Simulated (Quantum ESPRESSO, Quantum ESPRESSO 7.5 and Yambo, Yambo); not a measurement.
## Quasiparticle gap of Ti2CO2 (MXene monolayer) in Yambo

Wanted: ground state, empty states, screening and self-energy for Ti2CO2 (MXene monolayer).

Main program and level: Quantum ESPRESSO 7.5 and Yambo 5.3.0; PBE and many-body steps on it, plane waves.

## 1. Set-up

The cell holds 5 atoms: 1 C, 2 Ti and 2 O. Its edges and angles: a = 3.029 Å, b = 3.029 Å, c = 18.000 Å, α = 90.0°, β = 90.0°, γ = 120.0°. Vacuum lies along c.

The structure was relaxed with PBE. The runs that relaxed it are not among those shown.

## 2. Ground state

This step: Quantum ESPRESSO 7.5; DFT, PBE, plane waves, norm-conserving pseudopotentials.

The ground-state density comes first.

Contents of pw.in:

```
&control
  calculation = 'scf'
  prefix = 'x'
  outdir = 'o'
  pseudo_dir = 'pseudo'
/
&system
  ibrav = 0
  nat = 5
  ntyp = 3
  ecutwfc = 76.0
  nbnd = 26
  force_symmorphic = .true.
/
&electrons
  conv_thr = 1e-10
  electron_maxstep = 80
  mixing_beta = 0.5
/
ATOMIC_SPECIES
  C 12.011 C.upf
  Ti 47.867 Ti.upf
  O 15.999 O.upf
CELL_PARAMETERS angstrom
  3.0291319339 0.0000000000 0.0000000000
  -1.5145659670 2.6233052061 0.0000000000
  0.0000000000 0.0000000000 18.0000000000
ATOMIC_POSITIONS crystal
  C 0.0000000000 0.0000000000 0.5000000000
  Ti 0.3333333333 0.6666666667 0.5725987547
  Ti 0.6666666667 0.3333333333 0.4274012453
  O 0.6666666667 0.3333333333 0.6228029922
  O 0.3333333333 0.6666666667 0.3771970078
K_POINTS automatic
  12 12 1 0 0 0
```

The run is started by

```
$ OMP_NUM_THREADS=1 mpirun -n 8 pw.x -nk 8 -in pw.in > pw.out
```

The program printed:

```text
Program PWSCF v.7.5 starts

     This program is part of the open-source Quantum ESPRESSO suite
     for quantum simulation of materials; please cite
         "P. Giannozzi et al., J. Phys.:Condens. Matter 21 395502 (2009);
         "P. Giannozzi et al., J. Phys.:Condens. Matter 29 465901 (2017);
         "P. Giannozzi et al., J. Chem. Phys. 152 154105 (2020);
     in publications or presentations arising from this work. More details at
     Message from routine setup:
     using ibrav=0 with symmetry is DISCOURAGED, use correct ibrav instead

     G-vector sticks info

     bravais-lattice index     =            0
     lattice parameter (alat)  =       5.7242  a.u.
     unit-cell volume          =     965.2418 (a.u.)^3
     number of atoms/cell      =            5
     number of atomic types    =            3
     number of electrons       =        40.00
     number of Kohn-Sham states=           26
     kinetic-energy cutoff     =      76.0000  Ry
     charge density cutoff     =     304.0000  Ry
     scf convergence threshold =      1.0E-10
     mixing beta               =       0.5000
     number of iterations used =            8  plain     mixing
     Exchange-correlation= PBE
                           (   1   4   3   4   0   0   0)

     celldm(1)=   5.724230  celldm(2)=   0.000000  celldm(3)=   0.000000
     celldm(4)=   0.000000  celldm(5)=   0.000000  celldm(6)=   0.000000

     crystal axes: (cart. coord. in units of alat)
               a(1) = (   1.000000   0.000000   0.000000 )
               a(2) = (  -0.500000   0.866025   0.000000 )
               a(3) = (   0.000000   0.000000   5.942296 )

     reciprocal axes: (cart. coord. in units 2 pi/alat)
               b(1) = (  1.000000  0.577350 -0.000000 )
               b(2) = (  0.000000  1.154701  0.000000 )
               b(3) = (  0.000000 -0.000000  0.168285 )
     Pseudo is Norm-conserving + core correction, Zval =  4.0
     Generated using ONCVPSP code by D. R. Hamann
     Using radial grid of 1248 points,  4 beta functions with:
     Pseudo is Norm-conserving + core correction, Zval = 12.0
     Generated using ONCVPSP code by D. R. Hamann
     Using radial grid of 1586 points,  6 beta functions with:
     Pseudo is Norm-conserving + core correction, Zval =  6.0
     Generated using ONCVPSP code by D. R. Hamann
     Using radial grid of  936 points,  5 beta functions with:
     C                 4.00    12.01100     C ( 1.00)
     Ti               12.00    47.86700     Ti( 1.00)
     O                 6.00    15.99900     O ( 1.00)

     12 Sym. Ops., with inversion, found

   Cartesian axes

     site n.     atom                  positions (alat units)
         1        C      tau(   1) = (   0.0000000   0.0000000   2.9711482  )
         2        Ti     tau(   2) = (  -0.0000000   0.5773503   3.4025516  )
         3        Ti     tau(   3) = (   0.5000000   0.2886751   2.5397449  )
         4        O      tau(   4) = (   0.5000000   0.2886751   3.7008800  )
         5        O      tau(   5) = (  -0.0000000   0.5773503   2.2414164  )

     number of k points=    19
                       cart. coord. in units 2pi/alat
        k(    1) = (   0.0000000   0.0000000   0.0000000), wk =   0.0138889
        k(    2) = (   0.0000000   0.0962250   0.0000000), wk =   0.0833333
        k(    3) = (   0.0000000   0.1924501   0.0000000), wk =   0.0833333
        k(    4) = (   0.0000000   0.2886751   0.0000000), wk =   0.0833333
        k(    5) = (   0.0000000   0.3849002   0.0000000), wk =   0.0833333
        k(    6) = (   0.0000000   0.4811252   0.0000000), wk =   0.0833333
        k(    7) = (   0.0000000  -0.5773503   0.0000000), wk =   0.0416667
        k(    8) = (   0.0833333   0.1443376   0.0000000), wk =   0.0833333
        k(    9) = (   0.0833333   0.2405626   0.0000000), wk =   0.1666667
        k(   10) = (   0.0833333   0.3367877   0.0000000), wk =   0.1666667
     [... 7 further rows ...]
        k(   18) = (   0.2500000   0.5292377   0.0000000), wk =   0.1666667
        k(   19) = (   0.3333333   0.5773503   0.0000000), wk =   0.0277778

     Dense  grid:    86337 G-vectors     FFT dimensions: (  32,  32, 192)

     Initial potential from superposition of free atoms

     starting charge      39.9968, renormalised to      40.0000
     Starting wfcs are   32 randomized atomic wfcs

     per-process dynamical memory:    68.1 Mb

     Self-consistent Calculation

     iteration #  1     ecut=    76.00 Ry     beta= 0.50

     total energy              =    -315.10558145 Ry
     estimated scf accuracy    <       2.28563870 Ry

     iteration #  2     ecut=    76.00 Ry     beta= 0.50

     total energy              =    -315.00851351 Ry
     estimated scf accuracy    <       5.54125285 Ry

     iteration #  3     ecut=    76.00 Ry     beta= 0.50

     total energy              =    -315.99603968 Ry
     estimated scf accuracy    <       0.27298567 Ry

     iteration #  4     ecut=    76.00 Ry     beta= 0.50

     total energy              =    -316.05266261 Ry
     estimated scf accuracy    <       0.15222657 Ry

     iteration #  5     ecut=    76.00 Ry     beta= 0.50

     total energy              =    -316.03260219 Ry
     estimated scf accuracy    <       0.05561419 Ry

     iteration #  6     ecut=    76.00 Ry     beta= 0.50

     total energy              =    -316.05658224 Ry
     estimated scf accuracy    <       0.03825882 Ry

     iteration #  7     ecut=    76.00 Ry     beta= 0.50

     total energy              =    -316.05274359 Ry
     estimated scf accuracy    <       0.02226951 Ry

     iteration #  8     ecut=    76.00 Ry     beta= 0.50

     total energy              =    -316.05342330 Ry
     estimated scf accuracy    <       0.00479888 Ry

     iteration #  9     ecut=    76.00 Ry     beta= 0.50

     total energy              =    -316.05396466 Ry
     estimated scf accuracy    <       0.00049284 Ry

     iteration # 10     ecut=    76.00 Ry     beta= 0.50

     total energy              =    -316.05411922 Ry
     estimated scf accuracy    <       0.00006045 Ry

[...]
total energy              =    -316.05412982 Ry
[...]
iteration # 15     ecut=    76.00 Ry     beta= 0.50

     total energy              =    -316.05412988 Ry
     estimated scf accuracy    <       0.00000004 Ry

     iteration # 16     ecut=    76.00 Ry     beta= 0.50

     total energy              =    -316.05412989 Ry
     estimated scf accuracy    <       0.00000001 Ry

     iteration # 17     ecut=    76.00 Ry     beta= 0.50

     total energy              =    -316.05412989 Ry
     estimated scf accuracy    <          1.2E-09 Ry

     iteration # 18     ecut=    76.00 Ry     beta= 0.50

     total energy              =    -316.05412989 Ry
     estimated scf accuracy    <          5.3E-10 Ry

     iteration # 19     ecut=    76.00 Ry     beta= 0.50

     End of self-consistent calculation

          k = 0.0000 0.0000 0.0000 ( 10733 PWs)   bands (ev):

   -56.9179 -56.8922 -33.2851 -33.0936 -32.9775 -32.9775 -32.9619 -32.9619
   -18.0579 -17.9765 -10.2613  -5.0778  -4.2624  -4.2624  -3.9146  -3.9146
    -3.6885  -0.3365   0.7887   0.7887   1.4387   1.4387   2.2502   2.2502
     2.3199   3.6850

          k = 0.0000 0.0962 0.0000 ( 10711 PWs)   bands (ev):

   -56.9136 -56.8886 -33.2756 -33.0985 -33.0034 -32.9943 -32.9855 -32.9670
   -18.0157 -17.9430 -10.2261  -5.0020  -4.3520  -4.2071  -4.0604  -3.8801
    -3.5187  -0.2227   0.0476   0.3226   1.6337   1.8938   2.1581   2.2867
     2.6687   3.6281

          k = 0.0000 0.1925 0.0000 ( 10750 PWs)   bands (ev):

   -56.9017 -56.8790 -33.2491 -33.1422 -33.0864 -33.0388 -33.0067 -32.9820
   -17.9063 -17.8550 -10.1077  -4.8615  -4.4356  -4.2842  -4.0627  -3.7935
    -3.2198  -1.1071  -0.2421  -0.1992   1.4891   2.1346   2.4226   2.7088
     3.0450   3.5285

          k = 0.0000 0.2887 0.0000 ( 10780 PWs)   bands (ev):

     [... further k-points ...]

     highest occupied, lowest unoccupied level (ev):     0.7887    1.1335

!    total energy              =    -316.05412989 Ry
     estimated scf accuracy    <          5.8E-11 Ry

     The total energy is the sum of the following terms:
     one-electron contribution =   -1972.69207813 Ry
     hartree contribution      =     989.13323086 Ry
     xc contribution           =     -55.86539994 Ry
     ewald contribution        =     723.37011732 Ry

     convergence has been achieved in  19 iterations

     XML data file, charge density, pseudopotentials, collected wavefunctions

=------------------------------------------------------------------------------=
   JOB DONE.
=------------------------------------------------------------------------------=
```

Elapsed: 20 s, on 8 MPI ranks of Arm Neoverse V2, shared host; peak memory 0.94 GiB; 2.6 min of CPU time.

Numbers from this step:

* total energy: -4300.1355 eV
* gap: 0.3448 eV
* k of the valence top: 0, 0, 0
* k of the conduction bottom: 0, -0.5, 0
* least direct gap: 0.6500 eV

The gap is indirect, with the least direct gap 0.31 eV higher.

## 3. Bands along the symmetry lines

The cheap functional maps the bands first; the places of the edges decide which points the dearer methods must see.

Edit pw.in of step 2 so:

```diff
@@ -1,3 +1,3 @@
 &control
-  calculation = 'scf'
+  calculation = 'bands'
   prefix = 'x'
@@ -15,5 +15,6 @@
 &electrons
-  conv_thr = 1e-10
+  conv_thr = 1e-9
   electron_maxstep = 80
-  mixing_beta = 0.5
+  diago_full_acc = .true.
+  diago_thr_init = 5e-6
 /
@@ -33,3 +34,28 @@
   O 0.3333333333 0.6666666667 0.3771970078
-K_POINTS automatic
-  12 12 1 0 0 0
+K_POINTS crystal
+  25
+  0.00000000 0.00000000 0.00000000 1
+  0.06250000 0.00000000 0.00000000 1
+  0.12500000 0.00000000 0.00000000 1
+  0.18750000 0.00000000 0.00000000 1
+  0.25000000 0.00000000 0.00000000 1
+  0.31250000 0.00000000 0.00000000 1
+  0.37500000 0.00000000 0.00000000 1
+  0.43750000 0.00000000 0.00000000 1
+  0.50000000 0.00000000 0.00000000 1
+  0.47916667 0.04166667 0.00000000 1
+  0.45833333 0.08333333 0.00000000 1
+  0.43750000 0.12500000 0.00000000 1
+  0.41666666 0.16666666 0.00000000 1
+  0.39583333 0.20833333 0.00000000 1
+  0.37500000 0.25000000 0.00000000 1
+  0.35416666 0.29166666 0.00000000 1
+  0.33333333 0.33333333 0.00000000 1
+  0.29166666 0.29166666 0.00000000 1
+  0.25000000 0.25000000 0.00000000 1
+  0.20833333 0.20833333 0.00000000 1
+  0.16666666 0.16666666 0.00000000 1
+  0.12500000 0.12500000 0.00000000 1
+  0.08333333 0.08333333 0.00000000 1
+  0.04166667 0.04166667 0.00000000 1
+  0.00000000 0.00000000 0.00000000 1
```

The program printed:

```text
[banner, memory and clock lines left out]
Program PWSCF v.7.5 starts

     Atomic positions and unit cell read from directory:
     o/x.save/

     Message from routine setup:
     using ibrav=0 with symmetry is DISCOURAGED, use correct ibrav instead

     G-vector sticks info

     bravais-lattice index     =            0
     lattice parameter (alat)  =       5.7242  a.u.
     unit-cell volume          =     965.2418 (a.u.)^3
     number of atoms/cell      =            5
     number of atomic types    =            3
     number of electrons       =        40.00
     number of Kohn-Sham states=           26
     kinetic-energy cutoff     =      76.0000  Ry
     charge density cutoff     =     304.0000  Ry
     Exchange-correlation= PBE
                           (   1   4   3   4   0   0   0)

     celldm(1)=   5.724230  celldm(2)=   0.000000  celldm(3)=   0.000000
     celldm(4)=   0.000000  celldm(5)=   0.000000  celldm(6)=   0.000000

     crystal axes: (cart. coord. in units of alat)
               a(1) = (   1.000000   0.000000   0.000000 )
               a(2) = (  -0.500000   0.866025   0.000000 )
               a(3) = (   0.000000   0.000000   5.942296 )

     reciprocal axes: (cart. coord. in units 2 pi/alat)
               b(1) = (  1.000000  0.577350 -0.000000 )
               b(2) = (  0.000000  1.154701  0.000000 )
               b(3) = (  0.000000 -0.000000  0.168285 )
     Pseudo is Norm-conserving + core correction, Zval =  4.0
     Generated using ONCVPSP code by D. R. Hamann
     Using radial grid of 1248 points,  4 beta functions with:
     Pseudo is Norm-conserving + core correction, Zval = 12.0
     Generated using ONCVPSP code by D. R. Hamann
     Using radial grid of 1586 points,  6 beta functions with:
     Pseudo is Norm-conserving + core correction, Zval =  6.0
     Generated using ONCVPSP code by D. R. Hamann
     Using radial grid of  936 points,  5 beta functions with:
     C                 4.00    12.01100     C ( 1.00)
     Ti               12.00    47.86700     Ti( 1.00)
     O                 6.00    15.99900     O ( 1.00)

     12 Sym. Ops., with inversion, found

   Cartesian axes

     site n.     atom                  positions (alat units)
         1        C      tau(   1) = (   0.0000000   0.0000000   2.9711482  )
         2        Ti     tau(   2) = (  -0.0000000   0.5773503   3.4025516  )
         3        Ti     tau(   3) = (   0.5000000   0.2886751   2.5397449  )
         4        O      tau(   4) = (   0.5000000   0.2886751   3.7008800  )
         5        O      tau(   5) = (  -0.0000000   0.5773503   2.2414164  )

     number of k points=    25
                       cart. coord. in units 2pi/alat
        k(    1) = (   0.0000000   0.0000000   0.0000000), wk =   0.0800000
        k(    2) = (   0.0625000   0.0360844   0.0000000), wk =   0.0800000
        k(    3) = (   0.1250000   0.0721688   0.0000000), wk =   0.0800000
[...]
[... 13 further rows ...]
        k(   24) = (   0.0416667   0.0721688   0.0000000), wk =   0.0800000
        k(   25) = (   0.0000000   0.0000000   0.0000000), wk =   0.0800000

     Dense  grid:    86337 G-vectors     FFT dimensions: (  32,  32, 192)

     The potential is recalculated from file :
     o/x.save/charge-density

     Starting wfcs are   32 randomized atomic wfcs

     Band Structure Calculation

     End of band structure calculation

          k = 0.0000 0.0000 0.0000 ( 10733 PWs)   bands (ev):

   -56.9180 -56.8923 -33.2852 -33.0937 -32.9776 -32.9776 -32.9619 -32.9619
   -18.0579 -17.9765 -10.2613  -5.0778  -4.2624  -4.2624  -3.9146  -3.9146
    -3.6885  -0.3365   0.7887   0.7887   1.4386   1.4386   2.2501   2.2501
     2.3198   3.6850

          k = 0.0625 0.0361 0.0000 ( 10707 PWs)   bands (ev):

[...]
2.5686   3.6512

          k = 0.1250 0.0722 0.0000 ( 10720 PWs)   bands (ev):

[...]
2.8666   3.5766

[...]
k = 0.0417 0.0722 0.0000 ( 10708 PWs)   bands (ev):

[...]
2.6147   3.6410

          k = 0.0000 0.0000 0.0000 ( 10733 PWs)   bands (ev):

[...]
-18.0579 -17.9765 -10.2613  -5.0778  -4.2624  -4.2624  -3.9146  -3.9146
    -3.6885  -0.3365   0.7887   0.7887   1.4386   1.4386   2.2501   2.2501
     2.3199   3.6850

     XML data file, pseudopotentials, collected wavefunctions
```

Run time: 4.5 s. Hardware: 8 MPI ranks; peak memory 0.76 GiB.

This step gave:

```
gap                        : 0.3448 eV
k of the valence top       : 0, 0, 0
k of the conduction bottom : 0.5, 0, 0
least direct gap           : 0.6499 eV
```

The gap is 0.345 eV, as in the run before at this level.

Electronic bands along the path, in eV, zero at the top of the highest filled band:

```tsv
point	band 17	band 18	band 19	band 20	band 21	band 22	band 23	band 24
Γ	-4.48	-1.13	0.00	0.00	0.65	0.65	1.46	1.46
halfway	-3.93	-2.82	-1.41	-1.38	0.60	1.46	1.79	2.36
M	-4.06	-3.51	-1.87	-1.53	0.34	1.59	2.18	2.19
halfway	-4.13	-3.36	-2.45	-2.16	0.88	1.59	1.85	2.32
K	-4.10	-3.12	-2.81	-2.81	1.15	1.57	1.57	2.37
halfway	-3.93	-2.83	-2.11	-1.55	0.78	1.65	1.88	2.19
Γ	-4.48	-1.13	0.00	0.00	0.65	0.65	1.46	1.46
```

(Part 1 of 3 ends here.)

[Paths, hosts, dates, memory and timing lines, banners, echoed tables and standing remarks are left out of the program output.]

[Logs are printed without paths, hosts, clocks, repeated set-up lines and the standing remarks that a program may print on its own settings, such as how far it seeks lower states.]

[Runs of the session that timed out or met a known fault of the program may be left out.]

[Hosts, paths, dates, database ids (printed as entryN), source tags and the programs' standing remarks are cut or masked in the printed files.]
